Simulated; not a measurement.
## 3-layer Cl-SnSn-Cl chair (AA) in a perpendicular field

Aim: how the 3-layer Cl-SnSn-Cl chair (AA) screens a field along its normal, and what the field does to its bands. A positive field points along +c.

Program: an electronic-structure code. Level of theory: plane-wave DFT, PBE-D3(BJ), built-in PAW, in the first sound run; inputs show where later runs differ. Results are calculated unless marked as measured.

## (1) Starting point

The cell holds 12 atoms: 6 Cl and 6 Sn. Its edges and angles: a = 4.587 Å, b = 4.587 Å, c = 77.840 Å, α = 90.0°, β = 90.0°, γ = 120.0°. Regions: layer 1: Cl-SnSn-Cl chair, 4 atoms (2 Cl and 2 Sn); layer 2: Cl-SnSn-Cl chair, 4 atoms (2 Cl and 2 Sn); layer 3: Cl-SnSn-Cl chair, 4 atoms (2 Cl and 2 Sn). Vacuum lies along c.

## (2) Relaxation

The starting cell is a guess, so the in-plane lattice and the atoms are relaxed first, with the slab cut off from its images along the normal.

Contents of input.yaml:

```yaml
crystal:
  lattice:
    - [4.587, 0.0, 0.0]
    - [-2.2935, 3.9724585272, 0.0]
    - [0.0, 0.0, 77.8399999985]
  atoms:
    - { symbol: Cl, position: [0.6666666667, 0.3333333333, 0.3494347379] }
    - { symbol: Sn, position: [0.6666666667, 0.3333333333, 0.3803956834] }
    - { symbol: Sn, position: [0.3333333333, 0.6666666667, 0.3923004454] }
    - { symbol: Cl, position: [0.3333333333, 0.6666666667, 0.4232613909] }
    - { symbol: Cl, position: [0.6666666667, 0.3333333333, 0.4630866735] }
    - { symbol: Sn, position: [0.6666666667, 0.3333333333, 0.494047619] }
    - { symbol: Sn, position: [0.3333333333, 0.6666666667, 0.505952381] }
    - { symbol: Cl, position: [0.3333333333, 0.6666666667, 0.5369133265] }
    - { symbol: Cl, position: [0.6666666667, 0.3333333333, 0.5767386091] }
    - { symbol: Sn, position: [0.6666666667, 0.3333333333, 0.6076995546] }
    - { symbol: Sn, position: [0.3333333333, 0.6666666667, 0.6196043166] }
    - { symbol: Cl, position: [0.3333333333, 0.6666666667, 0.6505652621] }
  periodic: [true, true, false]
kpoints:
  mp_grid: { grid: [12, 12, 1] }
hamiltonian:
  xc: pbe
  dispersion: d3bj
scf:
  occupations: { method: fermi_dirac, width: 0.05 }
  convergence: { dr2_threshold: 1.0e-09 }
relax:
  f_tol: 0.004
  max_steps: 90
  cell: {}
output:
  write_potential: true
  write_density: true
  volumetric_format: npy
```

On the command line:

```sh
> dft run input.yaml --threads 4 --pin off --max-ram 12288MiB --backend cpu --events-out ev --progress --plain --runs-dir out
```

Numbers of over 12 decimals in the logs are rounded to 6 here.

What it wrote:

```text
Warning: relax.cell: scf.convergence.dr2_threshold = 1e-9 eV is looser than the 1.0731210364e-10 eV advised for a relaxation that steers and ends on the stress (1e-10 eV for each atom of the cell: 12, times the square of relax.cell.stress_2d_tol = 0.05 N/m over 33.4 Å (the atoms' height at the walk's start and 5 Å past either face), 1.495e-2 GPa, over a crystal's default 0.05). What an SCF threshold leaves in a stress goes as its square root, and in the free energy as the threshold itself, and one threshold admits the most on a small cell: [figures from the program's tests cut] Set scf.convergence.dr2_threshold to 1.0731210364e-10 eV or tighter. [rest of the remark cut]
Engine: dft, x86_64-unknown-linux-gnu
Pseudopotentials: kind: paw
Pseudopotential: Cl, paw, valence charge 7, recommended cutoff 420 eV (normal), Cl.paw
Pseudopotential: Sn, paw, valence charge 14, recommended cutoff 420 eV (normal), Sn.paw
Functional definition: PBE
  parameter kappa = 0.804
  parameter beta = 0.066725
  exchange = pbe_x(kappa = kappa, mu = beta*pi^2/3)
  correlation = pbe_c(beta = beta)
Crystal: 12 atoms, lattice volume = 1418.375 Å³
Basis set: ecut = 420 eV, 27951 PW (Γ), exchange–correlation on 64×64×1080 points (8 copies of the dense FFT grid, shifted against one another)
Bands: 76, of which v1, the nominal top of the filled ones, is band 63 counted from 1 (62 counted from 0)
Symmetry: 12 space group operations
Space group: P-3m1 (ITA 164), of the structure as read, at distance tolerance 1.1e-4 Å
k-points: 19 of 144
Non-local potential: Cl, projectors of the file, l = 0: 2, l = 1: 2, l = 2: 2
Non-local potential: Sn, projectors of the file, l = 0: 2, l = 1: 2, l = 2: 2, l = 3: 2
PAW form: soft (Blöchl's): semilocal exchange-correlation on the pseudo side does not see the compensation charge
PAW one-centre angular grid: Cl, 110 points (default); XC on 64 Gauss nodes
PAW one-centre angular grid: Sn, 590 points (default); XC on 64 Gauss nodes
Initial density: superposition of atomic densities (neutral atoms: chi_scale 0, normalization atom), corrected by the library's trained network
Initial wavefunctions: pseudopotential atomic-orbital guess
Functional: x = pbe(κ = 0.804, μ = 0.219515), c = pbe(β = 0.066725)
SCF iter   1: F=—  HF=-42630.654421 eV  |F-HF|=—  |Δ(HF+E_count)|=         —  Δρ=2.13e-3  dr2=3.41e-1  ethr=1.77e-3  ⟨swp⟩=15.3  Hψ=9438  notcnv=0  defer=11
preconditioner: auto → LDOS  [insulator: Δε(μ)=0.138 eV  Ē_g=6.793 eV  σ=0.050 eV  W_gap=0.52  n_scr=182 (ndim 8)  ℏωp=7.2 eV  f_vac=0.677  D(μ)=0.26/eV (n_scr^D=4)  ε∞_Penn≈2.1  β→1.0]
SCF iter   2: F=—  HF=-42630.996527 eV  |F-HF|=—  |Δ(HF+E_count)|=   3.42e-1  Δρ=5.30e-3  dr2=1.79e0  ethr=2.71e-4  ⟨swp⟩=5.4  Hψ=3540  notcnv=0  defer=76  recentre
SCF iter   3: F=—  HF=-42630.581002 eV  |F-HF|=—  |Δ(HF+E_count)|=   4.16e-1  Δρ=3.64e-4  dr2=1.04e-2  ethr=2.71e-4  ⟨swp⟩=4.9  Hψ=3091  notcnv=0  defer=70
SCF iter   4: F=—  HF=-42630.581379 eV  |F-HF|=—  |Δ(HF+E_count)|=   3.77e-4  Δρ=2.58e-4  dr2=4.66e-3  ethr=8.22e-6  ⟨swp⟩=3.3  Hψ=2643  notcnv=0  defer=70
SCF iter   5: F=—  HF=-42630.580885 eV  |F-HF|=—  |Δ(HF+E_count)|=   4.94e-4  Δρ=9.36e-5  dr2=1.98e-4  ethr=3.70e-6  ⟨swp⟩=2.2  Hψ=1525  notcnv=0  defer=70
SCF iter   6: F=—  HF=-42630.580951 eV  |F-HF|=—  |Δ(HF+E_count)|=   6.62e-5  Δρ=2.92e-5  dr2=1.28e-5  ethr=1.57e-7  ⟨swp⟩=3.2  Hψ=2772  notcnv=0  defer=70
SCF iter   7: F=—  HF=-42630.580970 eV  |F-HF|=—  |Δ(HF+E_count)|=   1.89e-5  Δρ=1.28e-5  dr2=3.58e-6  ethr=1.02e-8  ⟨swp⟩=3.0  Hψ=3032  notcnv=0  defer=70
SCF iter   8: F=—  HF=-42630.581370 eV  |F-HF|=—  |Δ(HF+E_count)|=   4.00e-4  Δρ=3.97e-6  dr2=2.49e-7  ethr=2.84e-9  ⟨swp⟩=3.1  Hψ=2607  notcnv=0  defer=70
SCF iter   9: F=—  HF=-42630.581370 eV  |F-HF|=—  |Δ(HF+E_count)|=   2.45e-8  Δρ=1.19e-6  dr2=2.24e-8  ethr=1.98e-10  ⟨swp⟩=2.9  Hψ=2800  notcnv=0  defer=70
SCF iter  10: F=—  HF=-42630.581370 eV  |F-HF|=—  |Δ(HF+E_count)|=   2.64e-8  Δρ=4.69e-7  dr2=3.42e-9  ethr=1.77e-11  ⟨swp⟩=3.0  Hψ=2961  notcnv=0  defer=70
SCF iter  11: F=-42630.581370 eV  HF=-42630.581370 eV  |F-HF|=1.50e-9  |Δ(HF+E_count)|=   3.14e-9  Δρ=1.11e-7  dr2=2.02e-10  ethr=1.00e-12  ⟨swp⟩=11.9  Hψ=11126  notcnv=0
SCF 1 converged in 11 iterations: F = -42630.581370 eV  dr2 = 2.02e-10
  greatest PAW one-centre occupation: 0.991 electrons in one spin orbital (limit 2), on the Sn atom at site 10 (counted from 0), in its partial waves of l = 2
relax step   1: F+E_penalty+E_count = -42630.58136990 eV  Δ(F+E_penalty+E_count) = +0.000e0 eV  max|allowed force component| = 6.655e-1 eV/Å  Δτ_max = 0.0000 Å  P = +4.944 N/m  Ω = 1418.375 Å³  fix = [c, alpha, beta]  reactions: c +0.000 N/m  (11 SCF iters, accepted)
Crystal: 12 atoms, lattice volume = 1495.021 Å³
Basis set: ecut = 420 eV, 29139 PW (Γ), exchange–correlation on 64×64×1080 points (8 copies of the dense FFT grid, shifted against one another)
Initial density: handed on by an earlier stage of this run
Initial wavefunctions: those handed on with the density
iter 1 solved again at ethr=2.74e-4 eV; its pass at ethr=3.10e-3 eV (dr2=3.45e-1 eV) is discarded
SCF iter   1: F=—  HF=-42631.015259 eV  |F-HF|=—  |Δ(HF+E_count)|=         —  Δρ=5.44e-3  dr2=3.50e-1  ethr=2.74e-4  ⟨swp⟩=4.1  Hψ=9678  notcnv=0  defer=1
preconditioner: auto → LDOS  [insulator: Δε(μ)=0.833 eV  Ē_g=7.095 eV  σ=0.050 eV  W_gap=0.68  n_scr=182 (ndim 8)  ℏωp=7.1 eV  f_vac=0.699  D(μ)=0.68/eV (n_scr^D=6)  ε∞_Penn≈2.0  β→1.0]
SCF iter   2: F=—  HF=-42631.084479 eV  |F-HF|=—  |Δ(HF+E_count)|=   6.92e-2  Δρ=3.84e-3  dr2=4.74e-1  ethr=2.74e-4  ⟨swp⟩=4.7  Hψ=2828  notcnv=0
SCF iter   3: F=—  HF=-42630.941765 eV  |F-HF|=—  |Δ(HF+E_count)|=   1.43e-1  Δρ=9.02e-4  dr2=2.32e-2  ethr=2.74e-4  ⟨swp⟩=4.8  Hψ=2997  notcnv=0
SCF iter   4: F=—  HF=-42630.936320 eV  |F-HF|=—  |Δ(HF+E_count)|=   5.45e-3  Δρ=2.50e-4  dr2=1.66e-3  ethr=1.84e-5  ⟨swp⟩=3.1  Hψ=2707  notcnv=0  defer=5
SCF iter   5: F=—  HF=-42630.935949 eV  |F-HF|=—  |Δ(HF+E_count)|=   3.71e-4  Δρ=5.06e-5  dr2=8.36e-5  ethr=1.32e-6  ⟨swp⟩=3.0  Hψ=2528  notcnv=0  defer=6
SCF iter   6: F=—  HF=-42630.935953 eV  |F-HF|=—  |Δ(HF+E_count)|=   4.11e-6  Δρ=2.11e-5  dr2=1.34e-5  ethr=6.63e-8  ⟨swp⟩=3.2  Hψ=2744  notcnv=0  defer=6
SCF iter   7: F=—  HF=-42630.935958 eV  |F-HF|=—  |Δ(HF+E_count)|=   4.59e-6  Δρ=8.29e-6  dr2=5.34e-7  ethr=1.06e-8  ⟨swp⟩=3.1  Hψ=2758  notcnv=0  defer=6
SCF iter   8: F=—  HF=-42630.936349 eV  |F-HF|=—  |Δ(HF+E_count)|=   3.91e-4  Δρ=2.81e-6  dr2=6.10e-8  ethr=4.24e-10  ⟨swp⟩=2.9  Hψ=2902  notcnv=0  defer=6
[...]
relax step   8: F+E_penalty+E_count = -42631.15445474 eV  Δ(F+E_penalty+E_count) = -4.835e-3 eV  max|allowed force component| = 9.566e-3 eV/Å  Δτ_max = 0.1948 Å  P = +0.029 N/m  Ω = 1590.266 Å³  energy of the carried Pulay correction = -5.778e-3 eV  fix = [c, alpha, beta]  reactions: c +0.000 N/m  (10 SCF iters, accepted)
relax step   9: F+E_penalty+E_count = -42631.15460295 eV  Δ(F+E_penalty+E_count) = -1.482e-4 eV  max|allowed force component| = 4.838e-3 eV/Å  Δτ_max = 0.0334 Å  P = +0.018 N/m  Ω = 1590.468 Å³  energy of the carried Pulay correction = -5.785e-3 eV  fix = [c, alpha, beta]  reactions: c +0.000 N/m  (9 SCF iters, accepted)
relax step  10: F+E_penalty+E_count = -42631.15460003 eV  Δ(F+E_penalty+E_count) = +2.916e-6 eV  max|allowed force component| = 4.550e-3 eV/Å  Δτ_max = 0.0038 Å  P = -0.004 N/m  Ω = 1590.862 Å³  energy of the carried Pulay correction = -5.797e-3 eV  fix = [c, alpha, beta]  reactions: c -0.000 N/m  (7 SCF iters, accepted)
relax step  11: F+E_penalty+E_count = -42631.15460631 eV  Δ(F+E_penalty+E_count) = -6.277e-6 eV  max|allowed force component| = 2.183e-4 eV/Å  Δτ_max = 0.0014 Å  P = +0.001 N/m  Ω = 1590.901 Å³  energy of the carried Pulay correction = -5.798e-3 eV  fix = [c, alpha, beta]  reactions: c +0.000 N/m  (6 SCF iters, accepted)
Basis set: ecut = 420 eV, 31011 PW (Γ), exchange–correlation on 72×72×1080 points (8 copies of the dense FFT grid, shifted against one another)
Initial wavefunctions: pseudopotential atomic-orbital guess (no wavefunctions were taken with the density)
iter 1 solved again at ethr=6.36e-7 eV; its pass at ethr=3.10e-3 eV (dr2=8.01e-4 eV) is discarded
SCF iter   1: F=—  HF=-42631.161712 eV  |F-HF|=—  |Δ(HF+E_count)|=         —  Δρ=4.82e-5  dr2=5.32e-6  ethr=6.36e-7  ⟨swp⟩=5.2  Hψ=13886  notcnv=0  defer=3
preconditioner: auto → LDOS  [insulator: Δε(μ)=0.556 eV  Ē_g=6.855 eV  σ=0.050 eV  W_gap=0.62  n_scr=194 (ndim 8)  ℏωp=6.8 eV  f_vac=0.711  D(μ)=0.67/eV (n_scr^D=6)  ε∞_Penn≈2.0  β→1.0]
SCF iter   2: F=—  HF=-42631.162073 eV  |F-HF|=—  |Δ(HF+E_count)|=   3.61e-4  Δρ=1.38e-5  dr2=1.88e-6  ethr=4.23e-9  ⟨swp⟩=3.5  Hψ=3892  notcnv=0  defer=1
SCF iter   3: F=—  HF=-42631.162071 eV  |F-HF|=—  |Δ(HF+E_count)|=   2.31e-6  Δρ=3.90e-6  dr2=2.62e-7  ethr=1.49e-9  ⟨swp⟩=2.7  Hψ=2848  notcnv=0  defer=4
SCF iter   4: F=—  HF=-42631.162072 eV  |F-HF|=—  |Δ(HF+E_count)|=   1.04e-6  Δρ=9.92e-7  dr2=2.26e-8  ethr=2.08e-10  ⟨swp⟩=3.0  Hψ=3135  notcnv=0  defer=4
SCF iter   5: F=-42631.162072 eV  HF=-42631.162072 eV  |F-HF|=1.57e-8  |Δ(HF+E_count)|=   1.22e-7  Δρ=1.92e-7  dr2=6.37e-10  ethr=1.00e-12  ⟨swp⟩=18.8  Hψ=13957  notcnv=0
SCF 12 converged in 5 iterations: F = -42631.162072 eV  dr2 = 6.37e-10
relax step  12: F+E_penalty+E_count = -42631.16207178 eV  Δ(F+E_penalty+E_count) = -7.465e-3 eV  max|allowed force component| = 2.349e-3 eV/Å  Δτ_max = 0.0000 Å  P = +0.021 N/m  Ω = 1590.901 Å³  fix = [c, alpha, beta]  reactions: c +0.000 N/m  stress off target by 2.13e-2 N/m on what of the cell is left free  SCF on the basis re-selected at this cell (its energy is not comparable with the rows above)  (5 SCF iters)
basis re-selected at this cell: Δ(F+E_penalty+E_count) = -7.465e-3 eV, ΔP = +0.020 N/m vs the last step (what re-selecting the basis moved, of the pressure what is left beyond the Pulay correction that the steps carried, after the strain that the cell walked since its last selection, with what the two solves' SCF thresholds leave and, on support functions, any second-order correction that the steps lacked; it is no measure of the basis error at this ecutwfc). The dense FFT grid was sized anew with the basis: this SCF ran on 36×36×540 points, the steps before it on 32×32×540, so part of this shift can come from that change (see relax.cell in the input reference). [rest of the remark cut]
WARN: The output density's exchange-correlation potential varies sharply where the density is thin. Do not read a vacuum level from v_tot or v_xc, or from such a field of the output density. On a cell that repeats whose density bears no net charge and no dipole along the vacuum's axis use v_es (v_loc + v_h of the components); under efield.dipole_correction with no amplitude use v_es + v_field, which holds any externa [...]
SCF converged after 5 iterations
Free energy (F): -42631.162072 eV
Harris-Foulkes:  -42631.162072 eV  (|F-HF|=1.57e-8)
Internal energy: -42631.156165 eV  (E = F + TS)
E sigma→0 (E₀):  -42631.159118 eV
Entropy (-TS):   -0.005907 eV (-0.492 meV/atom)
Fermi energy:    -6.366296 eV
--- Per-component energies (eV) ---
  E_band       = -2439.330388
  E_kinetic    = 2080.267203
  E_local      = -842218.312307  (includes V_loc(G=0)·N_el)
  E_nonlocal   = -20.137927
  E_hartree    = 420571.100022
  E_xc         = -2929.793237
  E_vxc        = -1297.444036  (∫ρ·V_xc dr)
  E_paw        = -28781.728845  (= ΣΔE_a)
  E_vpaw       = -2125.907596  (= ΣTr[D̂ρ^β])
  E_aug_tail   = 0.000541  (compensation charges beyond the density's cutoff)
  E_ewald      = 408669.305405
  E_disp       = -1.857019  (pairwise vdW)
  E_smearing   = -0.005907  (= −TS)
  E_closure    = 0.000000  (closes the sum)
  Σ components = -42631.162072   (vs F -42631.162072, Δ=0.00e0)
--- Forces (eV/Å), atoms counted from 1 ---
  atom   1  Cl    -0.00000000     0.00000000     0.00234897
  atom   2  Sn    -0.00000000     0.00000000    -0.00150264
  atom   3  Sn     0.00000000    -0.00000000     0.00172656
  atom   4  Cl     0.00000000    -0.00000000    -0.00222550
  atom   5  Cl     0.00000000     0.00000000     0.00224288
  atom   6  Sn    -0.00000000     0.00000000    -0.00142602
  atom   7  Sn     0.00000000    -0.00000000     0.00142602
  atom   8  Cl     0.00000000    -0.00000000    -0.00224288
  atom   9  Cl    -0.00000000     0.00000000     0.00222550
  atom  10  Sn    -0.00000000     0.00000000    -0.00172656
  atom  11  Sn     0.00000000    -0.00000000     0.00150264
  atom  12  Cl     0.00000000    -0.00000000    -0.00234897
  max |Σ_I F_I| component: 2.08e-17 eV/Å
--- 2D stress c σ (N/m, compression-positive) ---
        0.021262       0.000000      -0.000000
        0.000000       0.021262      -0.000000
       -0.000000      -0.000000       0.000000
  P = ½ c Tr σ = 0.0213 N/m
--- Band table (eV; the first three rows and the last of 19) ---
  k-point 0: bands = [... 59 lower, -6.8693, -6.4448, -6.4448, -6.4157, -6.4157, -6.3916, -6.3916, -4.6980, ... 9 higher]
  k-point 1: bands = [... 59 lower, -7.4009, -6.5304, -6.4984, -6.4713, -5.8354, -5.8090, -5.7882, -4.6362, ... 9 higher]
  k-point 2: bands = [... 59 lower, -7.8650, -6.7286, -6.6882, -6.6528, -5.2366, -5.2088, -5.1875, -4.4652, ... 9 higher]
  k-point 18: bands = [... 59 lower, -8.3574, -7.8866, -7.7458, -7.6250, -3.0170, -3.0170, -2.9877, -2.9877, ... 9 higher]
  the weakly bound empty levels are not read free of the cell's end (no_gap_told)
--- Relaxed structure (11 steps of the walk, 11 accepted, 1 SCFs on fresh bases) ---
  F+E_penalty+E_count = -42631.16207178 eV   max|allowed force component| = 2.349e-3 eV/Å   (the final SCF, on the basis selected at the relaxed cell)
  cell:  # Å, volume = 1590.9013 Å³
    - [4.857971, 0, 0]
    - [-2.428985, 4.207126, 0]
    - [0, 0, 77.8399999985]
  atoms:
    - { symbol: Cl, position: [0.666667, 0.333333, 0.364192] }
    - { symbol: Sn, position: [0.666667, 0.333333, 0.394652] }
    - { symbol: Sn, position: [0.333333, 0.666667, 0.403396] }
    - { symbol: Cl, position: [0.333333, 0.666667, 0.433837] }
    - { symbol: Cl, position: [0.666667, 0.333333, 0.465208] }
    - { symbol: Sn, position: [0.666667, 0.333333, 0.495650] }
    - { symbol: Sn, position: [0.333333, 0.666667, 0.504350] }
    - { symbol: Cl, position: [0.333333, 0.666667, 0.534792] }
    - { symbol: Cl, position: [0.666667, 0.333333, 0.566163] }
    - { symbol: Sn, position: [0.666667, 0.333333, 0.596604] }
    - { symbol: Sn, position: [0.333333, 0.666667, 0.605348] }
    - { symbol: Cl, position: [0.333333, 0.666667, 0.635808] }
```

Run time: 9.7 min. Hardware: 4 threads of Intel Xeon Platinum 8259CL at 2.50GHz (Skylake/Cascade Lake), shared host; peak memory 4.1 GiB.

Relaxation path:

```csv
step,energy less that of the first step (eV),largest force component (eV/Å),volume (Å³)
1,0.0000,0.6655,1418.37
2,-0.3550,0.2582,1495.02
3,-0.4748,0.3704,1577.88
4,-0.5107,0.1300,1581.34
5,-0.5339,0.0560,1586.44
6,-0.5530,0.0897,1589.04
7,-0.5682,0.0536,1589.11
8,-0.5731,0.0096,1590.27
9,-0.5732,0.0048,1590.47
10,-0.5732,0.0046,1590.86
11,-0.5732,0.0002,1590.90
12*,-0.5807,0.0023,1590.90
```

Relaxation steps marked * repeat the geometry before them on a plane-wave basis chosen anew for their cell, so energy and pressure can jump there.

The run keeps the 12 symmetry operations that it works with, so distortions that break them were not tested.

```csv
cell as run,before,after,change
a (Å),4.587,4.858,+5.9 %
b (Å),4.587,4.858,+5.9 %
```

The atoms that moved most (Å, along periodic axes as changes of fractional coordinates times the final cell, across vacuum about the mean position):

```csv
atom,dx,dy,dz,length
Cl1,0.000,0.000,1.149,1.149
Cl12,0.000,0.000,-1.149,1.149
Sn11,0.000,0.000,-1.110,1.110
Sn2,0.000,0.000,1.110,1.110
Sn10,0.000,0.000,-0.864,0.864
Sn3,0.000,0.000,0.864,0.864
Cl9,0.000,0.000,-0.823,0.823
Cl4,0.000,0.000,0.823,0.823
```

This step gave:

* energy at zero smearing: -42631.1591 eV

The lattice constant a goes from 4.587 to 4.858 Å.

(Part 1 of 3 ends here.)

[Logs are printed without paths, hosts, clocks, repeated set-up lines and the standing remarks that a program may print on its own settings, such as how far it seeks lower states.]

[Hosts, paths, dates, database ids (printed as entryN), source tags and the programs' standing remarks are cut or masked in the printed files.]

[Maps of the electrostatic potential energy from the program leave out the sawtooth potential of an applied field or a dipole correction, so their vacuum need not be flat; planar profiles and work functions include it.]
